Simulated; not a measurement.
# Calculated records

```
Simulated STM of Pd(110)-(1x2)-I, longbridge site
1.0
     7.78000    0.00000    0.00000
     0.00000    2.75065    0.00000
     0.00000    0.00000   24.56394
Pd I
10 1
Direct
  0.00000 0.00000 0.34604
  0.50000 0.00000 0.34604
  0.25000 0.50000 0.40203
  0.75000 0.50000 0.40203
  0.99547 0.00000 0.45866
  0.50453 0.00000 0.45866
  0.25000 0.50000 0.51318
  0.75000 0.50000 0.51944
  0.00556 0.00000 0.57155
  0.49444 0.00000 0.57155
  0.25000 0.00000 0.65127
# method: plane-wave DFT, r2SCAN, built-in PAW; Tersoff-Hamann images (and 1 further level or step)
# program: unnamed code
# settings of one run: cutoff 500 eV, 8×22×1 k-mesh, Fermi-Dirac occupations, smearing width 0.05 eV, surface Pd(110)-(1x2)-I, longbridge site, biases (-0.3, -1, -2, 0.3, 1, 2) V, heights (2.5, 4) Å, PAW set soft 2
# cost: 4 runs, 25 min in all on 4 threads of Arm Neoverse V1, shared host (the runs of this entry)
# notes: The program’s warnings: xc potential rough in thin density. The in-plane cell was held at the value typed in, not relaxed. Spin-orbit coupling is left out, which matters for the bands of elements this heavy.
# work function: 4.27 eV
# filled states, sample bias -0.3 V, setpoint the mean density at 4 Å: corrugation 2.1 Å, highest over I
# filled states, sample bias -1 V, setpoint the mean density at 4 Å: corrugation 1.6 Å, highest over I
# filled states, sample bias -2 V, setpoint the mean density at 4 Å: corrugation 1.6 Å, highest over I
# empty states, sample bias +0.3 V, setpoint the mean density at 4 Å: corrugation 1.9 Å, highest over I
# empty states, sample bias +1 V, setpoint the mean density at 4 Å: corrugation 1.2 Å, highest over I
# empty states, sample bias +2 V, setpoint the mean density at 4 Å: corrugation 1.5 Å, highest over I
```

[Logs are printed without paths, hosts, clocks, repeated set-up lines and the standing remarks that a program may print on its own settings, such as how far it seeks lower states.]

[Hosts, paths, dates, database ids (printed as entryN), source tags and the programs' standing remarks are cut or masked in the printed files.]
